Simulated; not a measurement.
## Scatterers in a linear Bi chain

Aim: how strongly do single defects scatter electrons in this chain?

Method: DFT PBE, plane waves, PAW; relaxation of a chain's period, in the first sound run; inputs show where later runs differ.

### Step 1. Set-up

The cell holds 1 atom: 1 Bi. Its edges and angles: a = 7.500 Å, b = 7.500 Å, c = 2.753 Å, α = 90.0°, β = 90.0°, γ = 90.0°. Vacuum lies along a and b. The structure's axis is c.

### Step 2. The relaxed wire

Band widths follow the bond lengths, so the chain is relaxed first. The atoms and the third cell vector are free; the box across stays fixed as vacuum. Moments are seeded so that a magnetic state can form if it lies lower. A Fermi-Dirac smearing is set since the result may be a metal. The pressure printed is a third of the stress's trace over the whole box, vacuum included; only the stress along the axis is relaxed.

input.yaml

```yaml
crystal:
  lattice:
    - [7.5, 0.0, 0.0]
    - [0.0, 7.5, 0.0]
    - [0.0, 0.0, 2.7528]
  atoms:
    - { symbol: Bi, position: [0.5, 0.5, 0.0], spin: 0.5 }
magnetization:
  spin_polarized: true
kpoints:
  mp_grid: { grid: [1, 1, 30] }
scf:
  occupations: { method: fermi_dirac, width: 0.05 }
hamiltonian:
  xc: pbe
relax:
  cell: { fix: [a, b, alpha, beta, gamma] }
  max_steps: 60
```

Started as:

```sh
$ dft run input.yaml --threads 4 --pin off --max-ram 8192MiB --backend cpu --events-out ev --progress --plain --runs-dir out
```

Numbers of over 12 decimals in the logs are rounded to 6 here.

Output:

```text
Engine: dft, aarch64-unknown-linux-gnu
Pseudopotentials: kind: paw
Pseudopotential: Bi, paw, valence charge 15, recommended cutoff 420 eV (normal), Bi.paw
Functional definition: PBE
  parameter kappa = 0.804
  parameter beta = 0.066725
  exchange = pbe_x(kappa = kappa, mu = beta*pi^2/3)
  correlation = pbe_c(beta = beta)
Crystal: 1 atoms, lattice volume = 154.845 Å³
Basis set: ecut = 420 eV, 3089 PW (Γ), exchange–correlation on 108×108×40 points (8 copies of the dense FFT grid, shifted against one another)
Bands: 12, of which v1, the nominal top of the filled ones, is band 8 counted from 1 (7 counted from 0)
Symmetry: 16 space group operations
Space group: P4/mmm (ITA 123), of the structure as read, at distance tolerance 5.4e-5 Å
Magnetic group: BNS 123.339 (UNI 999), of the structure as read, at distance tolerance 5.4e-5 Å
k-points: 16 of 30
Non-local potential: Bi, projectors of the file, l = 0: 2, l = 1: 2, l = 2: 2, l = 3: 2
PAW form: soft (Blöchl's): semilocal exchange-correlation on the pseudo side does not see the compensation charge
PAW one-centre angular grid: Bi, 590 points (default); XC on 64 Gauss nodes
Initial density: superposition of atomic densities (neutral atoms: chi_scale 0, normalization atom)
Starting moments: Σ|m| = 0.5 μB on 1 of 1 site
Initial wavefunctions: pseudopotential atomic-orbital guess
Functional: x = pbe(κ = 0.804, μ = 0.219515), c = pbe(β = 0.066725)
iter 1 solved again at ethr=5.56e-4 eV; its pass at ethr=3.10e-3 eV (dr2=8.34e-2 eV) is discarded
SCF iter   1: F=—  HF=-12395.342374 eV  |F-HF|=—  |Δ(HF+E_count)|=         —  Δρ=9.18e-3 (↑9.18e-3 ↓8.21e-3)  dr2=8.57e-2  dr2_m=9.76e-2  M=0.019 μB ∫|m|=0.021 μB  β_m=0.30  ethr=5.56e-4  ⟨swp⟩=1.3  Hψ=3253  notcnv=0
preconditioner: auto → none  [insulator: Δε(μ)=0.251 eV  Ē_g=7.186 eV  σ=0.050 eV  W_gap=0.85  n_scr=12 (ndim 8)  ℏωp=5.6 eV  f_vac=0.612  D(μ)=0.41/eV (n_scr^D=0)  ε∞_Penn≈1.6]
SCF iter   2: F=—  HF=-12395.333030 eV  |F-HF|=—  |Δ(HF+E_count)|=   9.34e-3  Δρ=6.39e-3 (↑6.39e-3 ↓5.73e-3)  dr2=3.07e-2  dr2_m=4.85e-2  M=0.012 μB ∫|m|=0.014 μB  β_m=0.30  ethr=5.56e-4  ⟨swp⟩=2.0  Hψ=476  notcnv=0
SCF iter   3: F=—  HF=-12395.328700 eV  |F-HF|=—  |Δ(HF+E_count)|=   4.33e-3  Δρ=4.17e-3 (↑4.17e-3 ↓4.09e-3)  dr2=5.67e-4  dr2_m=2.41e-2  M=0.008 μB ∫|m|=0.010 μB  β_m=0.30  ethr=2.05e-4  ⟨swp⟩=2.7  Hψ=645  notcnv=0
SCF iter   4: F=—  HF=-12395.332359 eV  |F-HF|=—  |Δ(HF+E_count)|=   3.66e-3  Δρ=2.93e-3 (↑2.89e-3 ↓2.93e-3)  dr2=9.00e-5  dr2_m=1.20e-2  M=0.006 μB ∫|m|=0.007 μB  β_m=0.30  ethr=3.78e-6  ⟨swp⟩=2.4  Hψ=628  notcnv=0
SCF iter   5: F=—  HF=-12395.334176 eV  |F-HF|=—  |Δ(HF+E_count)|=   1.82e-3  Δρ=2.07e-3 (↑2.02e-3 ↓2.07e-3)  dr2=7.72e-6  dr2_m=5.95e-3  M=0.004 μB ∫|m|=0.005 μB  β_m=0.30  ethr=6.00e-7  ⟨swp⟩=2.2  Hψ=571  notcnv=0
SCF iter   6: F=—  HF=-12395.335068 eV  |F-HF|=—  |Δ(HF+E_count)|=   8.92e-4  Δρ=1.44e-3 (↑1.44e-3 ↓1.44e-3)  dr2=2.31e-7  dr2_m=2.95e-3  M=0.003 μB ∫|m|=0.004 μB  β_m=0.30  ethr=5.15e-8  ⟨swp⟩=2.8  Hψ=674  notcnv=0
SCF iter   7: F=—  HF=-12395.335515 eV  |F-HF|=—  |Δ(HF+E_count)|=   4.47e-4  Δρ=1.02e-3 (↑1.02e-3 ↓1.01e-3)  dr2=5.28e-8  dr2_m=1.46e-3  M=0.002 μB ∫|m|=0.003 μB  β_m=0.30  ethr=1.54e-9  ⟨swp⟩=3.2  Hψ=715  notcnv=0
Mixer restart at iter 7: flushing history
spin-set hold released at iteration 7 (site moments contracting): the magnetisation degrees of freedom join the quasi-Newton model from the next iteration; the mixer history was flushed
SCF iter   8: F=—  HF=-12395.335740 eV  |F-HF|=—  |Δ(HF+E_count)|=   2.25e-4  Δρ=7.16e-4 (↑7.16e-4 ↓7.15e-4)  dr2=2.39e-8  dr2_m=7.27e-4  M=0.002 μB ∫|m|=0.002 μB  β_m=0.65  ethr=3.52e-10  ⟨swp⟩=3.5  Hψ=742  notcnv=0
SCF iter   9: F=—  HF=-12395.335968 eV  |F-HF|=—  |Δ(HF+E_count)|=   2.28e-4  Δρ=7.87e-6 (↑7.87e-6 ↓7.83e-6)  dr2=6.17e-10  dr2_m=8.74e-8  M=0.000 μB ∫|m|=0.000 μB  β_m=0.82  ethr=1.60e-10  ⟨swp⟩=4.8  Hψ=981  notcnv=0
SCF iter  10: F=—  HF=-12395.335982 eV  |F-HF|=—  |Δ(HF+E_count)|=   1.35e-5  Δρ=2.44e-6 (↑2.44e-6 ↓2.28e-6)  dr2=1.19e-10  dr2_m=7.90e-9  M=0.000 μB ∫|m|=0.000 μB  β_m=0.91  ethr=4.12e-12  ⟨swp⟩=4.7  Hψ=1116  notcnv=0
SCF iter  11: F=—  HF=-12395.335982 eV  |F-HF|=—  |Δ(HF+E_count)|=   1.62e-8  Δρ=2.43e-7 (↑1.97e-7 ↓2.43e-7)  dr2=2.31e-10  dr2_m=1.87e-11  M=0.000 μB ∫|m|=0.000 μB  β_m=0.82  ethr=1.00e-12  ⟨swp⟩=4.0  Hψ=1050  notcnv=0
SCF iter  12: F=-12395.335982 eV  HF=-12395.335982 eV  |F-HF|=1.82e-12  |Δ(HF+E_count)|=  8.00e-11  Δρ=6.44e-8 (↑6.44e-8 ↓6.19e-8)  dr2=1.21e-11  dr2_m=3.81e-12  M=0.000 μB ∫|m|=0.000 μB  ethr=1.00e-12  ⟨swp⟩=2.7  Hψ=790  notcnv=0
WARN: the starting moments were not kept: the SCF closed with an absolute magnetisation of 1.6e-6 μB, where they sum to 0.5 μB in size (1 site). That is at most 0.1 of that sum. Measured as dr2_m measures the in/out step, that magnetisation stands 2.8e-13 eV from none, at or under the dr2_threshold of 1.0e-7 eV: it is no larger than a step whose dr2_m would equal this threshold. The system may hold no moment; this SC [...]
SCF 1 converged in 12 iterations: F = -12395.335982 eV  dr2 = 1.21e-11
  greatest PAW one-centre occupation: 0.987 electrons in one spin orbital (limit 2), on the Bi atom at site 0 (counted from 0), in its partial waves of l = 2
relax step   1: F+E_penalty+E_count = -12395.33598190 eV  Δ(F+E_penalty+E_count) = +0.000e0 eV  max|allowed force component| = 0.000e0 eV/Å  Δτ_max = 0.0000 Å  P = +1.146 GPa  Ω = 154.845 Å³  fix = [a, b, alpha, beta, gamma]  reactions: a +0.269, b +0.269 GPa  (12 SCF iters, dr2 threshold 1.00e-7 eV, accepted)
Crystal: 1 atoms, lattice volume = 162.394 Å³
Basis set: ecut = 420 eV, 3185 PW (Γ), exchange–correlation on 108×108×40 points (8 copies of the dense FFT grid, shifted against one another)
Initial density: handed on by an earlier stage of this run
Starting moments: Σ|m| = 0.5 μB on 1 of 1 site; this step starts from the density that it was given
Initial wavefunctions: those handed on with the density
iter 1 solved again at ethr=4.00e-5 eV; its pass at ethr=3.10e-3 eV (dr2=6.00e-3 eV) is discarded
SCF iter   1: F=—  HF=-12395.382321 eV  |F-HF|=—  |Δ(HF+E_count)|=         —  Δρ=8.30e-4 (↑6.20e-4 ↓8.30e-4)  dr2=6.15e-3  dr2_m=1.64e-4  M=-0.003 μB ∫|m|=0.004 μB  β_m=0.30  ethr=4.00e-5  ⟨swp⟩=2.1  Hψ=3436  notcnv=0
preconditioner: auto → none  [insulator: Δε(μ)=0.259 eV  Ē_g=6.752 eV  σ=0.050 eV  W_gap=0.86  n_scr=12 (ndim 8)  ℏωp=5.4 eV  f_vac=0.631  D(μ)=0.58/eV (n_scr^D=0)  ε∞_Penn≈1.6]
[...]
SCF iter   4: F=-12395.383115 eV  HF=-12395.383115 eV  |F-HF|=1.62e-9  |Δ(HF+E_count)|=   1.38e-7  Δρ=1.60e-6 (↑1.60e-6 ↓1.31e-6)  dr2=6.54e-9  dr2_m=2.49e-9  M=0.000 μB ∫|m|=0.000 μB  β_m=0.63  ethr=5.02e-10  ⟨swp⟩=2.8  Hψ=1380  notcnv=0
iter 5 did not close the SCF: its close was put off for a magnetic moment that had not settled (scf_convergence_deferred on its scf_iter line)
SCF iter   5: F=-12395.383115 eV  HF=-12395.383115 eV  |F-HF|=6.29e-10  |Δ(HF+E_count)|=   1.11e-9  Δρ=6.70e-7 (↑6.70e-7 ↓5.05e-7)  dr2=1.91e-10  dr2_m=4.68e-10  M=0.000 μB ∫|m|=0.000 μB  β_m=0.81  ethr=4.36e-11  ⟨swp⟩=1.8  Hψ=1175  notcnv=0
SCF iter   6: F=-12395.383115 eV  HF=-12395.383115 eV  |F-HF|=5.46e-12  |Δ(HF+E_count)|=  7.79e-10  Δρ=8.36e-8 (↑5.63e-8 ↓8.36e-8)  dr2=6.54e-12  dr2_m=6.00e-12  M=0.000 μB ∫|m|=0.000 μB  ethr=1.27e-12  ⟨swp⟩=1.0  Hψ=1142  notcnv=0
the starting moments were not kept: the SCF closed with an absolute magnetisation of 1.4e-6 μB, where they sum to 0.5 μB in size (1 site). That is at most 0.1 of that sum. Measured as dr2_m measures the in/out step, that magnetisation stands 3.6e-13 eV from none, at or under the dr2_threshold of 1.0e-7 eV: it is no larger than a step whose dr2_m would equal this threshold.
SCF 3 converged in 6 iterations: F = -12395.383115 eV  dr2 = 6.54e-12
relax step   3: F+E_penalty+E_count = -12395.38311480 eV  Δ(F+E_penalty+E_count) = -3.121e-3 eV  max|allowed force component| = 0.000e0 eV/Å  Δτ_max = 0.0000 Å  P = +0.114 GPa  Ω = 161.147 Å³  energy of the carried Pulay correction = -3.516e-4 eV  fix = [a, b, alpha, beta, gamma]  reactions: a +0.270, b +0.270 GPa  (6 SCF iters, dr2 threshold 1.00e-7 eV, accepted)
[...]
relax step   4: F+E_penalty+E_count = -12395.38349512 eV  Δ(F+E_penalty+E_count) = -3.803e-4 eV  max|allowed force component| = 0.000e0 eV/Å  Δτ_max = 0.0000 Å  P = +0.179 GPa  Ω = 160.598 Å³  energy of the carried Pulay correction = -3.213e-4 eV  fix = [a, b, alpha, beta, gamma]  reactions: a +0.270, b +0.270 GPa  (6 SCF iters, dr2 threshold 9.75e-8 eV, accepted)
Initial wavefunctions: pseudopotential atomic-orbital guess (no wavefunctions were taken with the density)
iter 1 solved again at ethr=1.85e-7 eV; its pass at ethr=3.10e-3 eV (dr2=2.78e-5 eV) is discarded
SCF iter   1: F=—  HF=-12395.381708 eV  |F-HF|=—  |Δ(HF+E_count)|=         —  Δρ=7.64e-5 (↑7.64e-5 ↓7.64e-5)  dr2=1.01e-6  dr2_m=7.87e-13  M=0.000 μB ∫|m|=0.000 μB  β_m=0.30  ethr=1.85e-7  ⟨swp⟩=3.9  Hψ=3880  notcnv=0
preconditioner: auto → none  [insulator: Δε(μ)=0.321 eV  Ē_g=6.855 eV  σ=0.050 eV  W_gap=0.92  n_scr=12 (ndim 8)  ℏωp=5.5 eV  f_vac=0.628  D(μ)=0.43/eV (n_scr^D=0)  ε∞_Penn≈1.6]
SCF iter   2: F=—  HF=-12395.382744 eV  |F-HF|=—  |Δ(HF+E_count)|=   1.04e-3  Δρ=5.34e-5 (↑5.34e-5 ↓5.34e-5)  dr2=4.72e-7  dr2_m=5.43e-13  M=0.000 μB ∫|m|=0.000 μB  β_m=0.61  ethr=6.73e-9  ⟨swp⟩=2.1  Hψ=473  notcnv=0
SCF iter   3: F=—  HF=-12395.383752 eV  |F-HF|=—  |Δ(HF+E_count)|=   1.01e-3  Δρ=2.98e-6 (↑2.98e-6 ↓2.98e-6)  dr2=9.09e-9  dr2_m=4.68e-14  M=-0.000 μB ∫|m|=0.000 μB  β_m=0.60  ethr=3.15e-9  ⟨swp⟩=2.6  Hψ=586  notcnv=0
SCF iter   4: F=—  HF=-12395.383752 eV  |F-HF|=—  |Δ(HF+E_count)|=   4.68e-8  Δρ=6.07e-7 (↑6.05e-7 ↓6.07e-7)  dr2=1.05e-9  dr2_m=2.28e-14  M=-0.000 μB ∫|m|=0.000 μB  β_m=0.71  ethr=6.06e-11  ⟨swp⟩=2.6  Hψ=515  notcnv=0
SCF iter   5: F=—  HF=-12395.383753 eV  |F-HF|=—  |Δ(HF+E_count)|=   9.56e-7  Δρ=9.79e-8 (↑9.79e-8 ↓9.71e-8)  dr2=1.59e-10  dr2_m=2.18e-15  M=-0.000 μB ∫|m|=0.000 μB  β_m=0.68  ethr=6.98e-12  ⟨swp⟩=3.2  Hψ=653  notcnv=0
SCF iter   6: F=—  HF=-12395.383733 eV  |F-HF|=—  |Δ(HF+E_count)|=   2.04e-5  Δρ=1.73e-7 (↑1.73e-7 ↓1.73e-7)  dr2=1.60e-10  dr2_m=2.59e-16  M=-0.000 μB ∫|m|=0.000 μB  β_m=0.84  ethr=1.06e-12  ⟨swp⟩=4.0  Hψ=768  notcnv=0
SCF iter   7: F=—  HF=-12395.383733 eV  |F-HF|=—  |Δ(HF+E_count)|=  2.44e-10  Δρ=1.58e-7 (↑1.58e-7 ↓1.58e-7)  dr2=1.34e-10  dr2_m=1.21e-16  M=-0.000 μB ∫|m|=0.000 μB  β_m=0.92  ethr=1.06e-12  ⟨swp⟩=1.0  Hψ=384  notcnv=0
SCF iter   8: F=—  HF=-12395.383733 eV  |F-HF|=—  |Δ(HF+E_count)|=  6.75e-10  Δρ=1.10e-7 (↑1.10e-7 ↓1.10e-7)  dr2=6.01e-11  dr2_m=1.95e-17  M=-0.000 μB ∫|m|=0.000 μB  β_m=0.68  ethr=1.00e-12  ⟨swp⟩=1.6  Hψ=420  notcnv=0
SCF iter   9: F=-12395.383733 eV  HF=-12395.383733 eV  |F-HF|=3.46e-11  |Δ(HF+E_count)|=  6.28e-10  Δρ=2.75e-8 (↑2.75e-8 ↓2.75e-8)  dr2=3.95e-12  dr2_m=1.01e-17  M=-0.000 μB ∫|m|=0.000 μB  ethr=1.00e-12  ⟨swp⟩=4.6  Hψ=1598  notcnv=0
the starting moments were not kept: the SCF closed with an absolute magnetisation of 2.1e-9 μB, where they sum to 0.5 μB in size (1 site). That is at most 0.1 of that sum. Measured as dr2_m measures the in/out step, that magnetisation stands 5.1e-19 eV from none, at or under the dr2_threshold of 1.0e-11 eV: it is no larger than a step whose dr2_m would equal this threshold.
SCF 5 converged in 9 iterations: F = -12395.383733 eV  dr2 = 3.95e-12
relax step   5: F+E_penalty+E_count = -12395.38373283 eV  Δ(F+E_penalty+E_count) = -2.377e-4 eV  max|allowed force component| = 0.000e0 eV/Å  Δτ_max = 0.0000 Å  P = +0.177 GPa  Ω = 160.598 Å³  fix = [a, b, alpha, beta, gamma]  reactions: a +0.269, b +0.269 GPa  stress off target by 8.51e-3 GPa on what of the cell is left free  SCF on the basis re-selected at this cell (its energy is not comparable with the rows above)  (9 SCF iters)
basis re-selected at this cell: Δ(F+E_penalty+E_count) = -2.377e-4 eV, ΔP = -0.002 GPa vs the last step (what re-selecting the basis moved, of the pressure what is left beyond the Pulay correction that the steps carried, after the strain that the cell walked since its last selection, with what the two solves' SCF thresholds leave and, on support functions, any second-order correction that the steps lacked; it is no measure of the basis error at this ecutwfc). This SCF's stress stands 8.51e-3 GPa from its target on what of the cell is left free (relax.cell.stress_tol is 5.00e-2 GPa) and its largest allowed force component is 0.00e0 eV/Å (relax.f_tol is 1.00e-2 eV/Å): [rest of the remark cut]
SCF converged after 9 iterations
Magnetization: -0.0000 μB (7.5000 up, 7.5000 down)
Absolute magnetization: 0.0000 μB (∫|ρ↑−ρ↓|, with the PAW one-centre terms)
Spin contamination: 0.0000 ħ² per cell (⟨S²⟩ above its minimum at these occupations)
Per-site moments (μB) at R_I (Å): [(-2.238541833254975e-11, 1.177718)]
Free energy (F): -12395.383733 eV
Harris-Foulkes:  -12395.383733 eV  (|F-HF|=3.46e-11)
Internal energy: -12395.378856 eV  (E = F + TS)
E sigma→0 (E₀):  -12395.381294 eV
Entropy (-TS):   -0.004877 eV (-4.877 meV/atom)
Fermi energy:    -1.397226 eV
--- Per-component energies (eV) ---
  E_band       = -271.893739
  E_kinetic    = 301.665408
  E_local      = -3136.486209  (includes V_loc(G=0)·N_el)
  E_nonlocal   = 559.235236
  E_hartree    = 1216.003505
  E_xc         = -149.750121
  E_vxc        = -142.135384  (∫ρ·V_xc dr)
  E_paw        = -10663.293258  (= ΣΔE_a)
  E_vpaw       = -286.179395  (= ΣTr[D̂ρ^β])
  E_aug_tail   = -0.000437  (compensation charges beyond the density's cutoff)
  E_ewald      = -522.752981
  E_smearing   = -0.004877  (= −TS)
  E_closure    = -0.000000  (closes the sum)
  Σ components = -12395.383733   (vs F -12395.383733, Δ=0.00e0)
--- Forces (eV/Å), atoms counted from 1 ---
  atom   1  Bi     0.00000000    -0.00000000     0.00000000
  max |Σ_I F_I| component: 1.89e-28 eV/Å
--- Stress (GPa, compression-positive) ---
        0.269472       0.000000       0.000000
        0.000000       0.269472       0.000000
        0.000000       0.000000      -0.008515
  P = ⅓ Tr σ = 0.1768 GPa (1.768 kbar)
--- Relaxed structure (4 steps of the walk, 4 accepted, 1 SCFs on fresh bases) ---
  F+E_penalty+E_count = -12395.38373283 eV   max|allowed force component| = 0.000e0 eV/Å   (the final SCF, on the basis selected at the relaxed cell)
  cell:  # Å, volume = 160.5979 Å³
    - [7.5, 0.0, 0.0]
    - [0.0, 7.5, 0.0]
    - [0.0, 0.0, 2.855074]
  atoms:
    - { symbol: Bi, position: [0.5, 0.5, 0.0] }
```

The job ended after 5.7 s (4 threads of Arm Neoverse V2, shared host; peak memory 0.41 GiB).

The steps of the relaxation:

```csv
step,energy less that of the first step (eV),largest force component (eV/Å),pressure (GPa),volume (Å³)
1,0.0000,0.0000,1.15,154.84
2,-0.0440,0.0000,-0.01,162.39
3,-0.0471,0.0000,0.11,161.15
4,-0.0475,0.0000,0.18,160.60
5*,-0.0478,0.0000,0.18,160.60
```

Relaxation steps marked * repeat the geometry before them on a plane-wave basis chosen anew for their cell, so energy and pressure can jump there.

```csv
cell as run,before,after,change
c (Å),2.753,2.855,+3.7 %
```

Final coordinates:

```xyz
1
Lattice="7.5000 0.0000 0.0000 0.0000 7.5000 0.0000 0.0000 0.0000 2.8551" Properties=species:S:1:pos:R:3
Bi    3.7500    3.7500    0.0000
```

This step gave:

* energy at zero smearing: -12395.3813 eV
* cell length along the wire: 2.855 Å

The cell's length comes to 2.855 Å with no moment.

### Step 3. Bands of the perfect wire

This step: DFT PBE, plane waves, PAW; channels and complex bands of a perfect chain.

At the relaxed period the Bloch states of the perfect chain are found at each energy: those that move forward count the open channels, and those that decay describe how a disturbance dies away inside the wire itself. An energy step of 0.035 eV is under the 0.039 eV that the program asks for its thermal average at 300 K.

input.yaml

```yaml
crystal:
  lattice:
    - [7.5, 0.0, 0.0]
    - [0.0, 7.5, 0.0]
    - [0.0, 0.0, 2.8550739598]
  atoms:
    - { symbol: Bi, position: [0.5, 0.5, 0.0] }
kpoints:
  mp_grid: { grid: [1, 1, 29] }
scf:
  occupations: { method: fermi_dirac, width: 0.05 }
hamiltonian:
  xc: pbe
output:
  transmission:
    e_range: [-2, 2]
    de: 0.035
    kmesh: [1, 1]
    reduced_basis: true
    leads: [[0, 0]]
```

Output:

```text
[...]
Crystal: 1 atoms, lattice volume = 160.598 Å³
Basis set: ecut = 420 eV, 3145 PW (Γ)
Bands: 12, of which v1, the nominal top of the filled ones, is band 8 counted from 1 (7 counted from 0)
Symmetry: 16 space group operations
[...]
k-points: 15 of 29
[...]
SCF iter   1: F=—  HF=-12395.375920 eV  |F-HF|=—  |Δ(HF+E_count)|=         —  Δρ=1.55e-3  dr2=7.25e-3  ethr=1.77e-3  ⟨swp⟩=6.2  Hψ=1237  notcnv=0
[...]
SCF iter   6: F=-12395.375206 eV  HF=-12395.375206 eV  |F-HF|=3.41e-9  |Δ(HF+E_count)|=   1.38e-7  Δρ=2.08e-6  dr2=2.39e-8  ethr=6.67e-10  ⟨swp⟩=3.6  Hψ=743  notcnv=0
SCF 1 converged in 6 iterations: F = -12395.375206 eV  dr2 = 2.39e-8
[...]
transmission: 4 of 24 steps passed
transmission: 8 of 24 steps passed
[...]
transmission: 24 of 24 steps passed
SCF converged after 6 iterations
Free energy (F): -12395.375206 eV
[...]
Internal energy: -12395.361238 eV  (E = F + TS)
E sigma→0 (E₀):  -12395.368222 eV
Entropy (-TS):   -0.013968 eV (-13.968 meV/atom)
Fermi energy:    -1.424776 eV
[...]
--- Band table (eV; the first three rows and the last of 15) ---
  k-point 0: bands = [... 4 lower, -23.7663, -13.1295, -2.9472, -2.9472, 1.4988, 3.0381, 4.4087, 4.8941]
  k-point 1: bands = [... 4 lower, -23.7702, -13.1077, -2.9217, -2.9217, 1.5199, 3.0594, 4.4292, 4.9164]
  k-point 2: bands = [... 4 lower, -23.7816, -13.0421, -2.8454, -2.8454, 1.5834, 3.1232, 4.4906, 4.9832]
  k-point 14: bands = [... 4 lower, -23.5716, -9.4396, -5.1133, 0.4464, 0.4464, 4.9903, 4.9903, 5.7283]
--- Transmission ---
  basis      : 497 plane waves across, 4 finite elements along
  points     : 1, standing for a mesh of 1 x 1
  filling    : by the input's occupations and mesh, since the crystals that have channels conduct as metals do. If one of these is a semiconductor, that mesh has misplaced its level
  energies   : 115 from -2.000000 to 1.990000 eV about the Fermi level, 0.035000 eV apart; the leads are filled to 0.000000 eV, and channels, transmission and decay are at -0.005000 eV
  crystal 0  : Bi1, at the sites [0, 0], period 2.8551 Å: whole cells are its period
    offset         : up to 0.0000 Å between an atom of the period and one for which it stands
    filled         : 27.0 meV under the level at which it is neutral
    channels       : 3.000000e0 a spin
    conductance    : 4.1323e14 S/m² at 300 K; may be off by some 0.0 % by where its bands' edges are placed, 0.0 % from the distance to neutral
```

Run time: 8.5 s. Hardware: 4 threads; peak memory 0.43 GiB; 30 s of CPU time.

In the SCF lines HF is the Harris–Foulkes energy and dr2 the Hartree energy of the density residual, in eV; the loop may stop once dr2 is under the threshold and the program's other checks hold. Hψ counts applications of the Hamiltonian.

Numbers from this step:

```yaml
energy_at_zero_smearing: -12395.3682 eV
channels_at_the_energy_nearest_the_fermi_level_one_spin: 3
conductance_of_the_lead_as_this_run_defines_it: 3.000 G₀
band_gap: 0 eV
```

Table of open channels of the lead, one spin by energy, zero at the Fermi level:

```csv
energy (eV),"open channels of the lead, one spin"
-2.000,1
-1.895,1
-1.790,1
-1.685,1
-1.615,1
-1.510,3
-1.405,3
-1.300,3
-1.195,3
-1.090,3
-0.985,3
-0.915,3
-0.810,3
-0.705,3
-0.600,3
-0.495,3
-0.390,3
-0.285,3
-0.215,3
-0.110,3
-0.005,3
0.100,3
0.205,3
0.310,3
0.415,3
0.485,3
0.590,3
0.695,3
0.800,3
0.905,3
1.010,3
1.115,3
1.185,3
1.290,3
1.395,3
1.500,3
1.605,3
1.710,3
1.815,3
1.885,3
```

The slowest values at each energy, most degenerate partners merged, listed up to 1.5 1/Å. Im kz of the slowest decaying states against energy, zero at the Fermi level:

```csv
energy (eV),decay 1 (Å⁻¹),decay 2 (Å⁻¹),decay 3 (Å⁻¹),decay 4 (Å⁻¹)
-2.0000,0.325,1.16,1.32,1.40
-1.7550,0.228,1.13,1.30,1.38
-1.5100,1.10,1.27,1.37,1.44
-1.2650,1.07,1.24,1.35,1.41
-0.9850,1.03,1.21,1.32,1.38
-0.7400,0.997,1.19,1.30,1.36
-0.4950,0.963,1.16,1.28,1.33
-0.2500,0.928,1.13,1.26,1.31
-0.0050,0.891,1.10,1.24,1.28
0.2400,0.853,1.07,1.21,1.25
0.4850,0.813,1.04,1.19,1.23
0.7650,0.765,1.00,1.16,1.19
1.0100,0.720,0.967,1.14,1.16
1.2550,0.672,0.932,1.11,1.13
1.5000,0.621,0.895,1.09,1.10
1.7450,0.565,0.858,1.06,1.07
```

By hand: the program gives 4.1323 × 10^14 S/m² over the cell's cross-section of 56.25 Å² = 5.625 × 10^-19 m², so one cell conducts 2.324 × 10^-4 S. Divided by G0 = 2e²/h = 7.748 × 10^-5 S this is 3.00 G0, a resistance of 4.30 kΩ.

At the computed energy nearest the Fermi level there are 3 channels a spin, and the thermal average gives 3.00 G₀.

[end of part 1 of 3]

[Logs are printed without paths, hosts, clocks, repeated set-up lines and the standing remarks that a program may print on its own settings, such as how far it seeks lower states.]

[Hosts, paths, dates, database ids (printed as entryN), source tags and the programs' standing remarks are cut or masked in the printed files.]
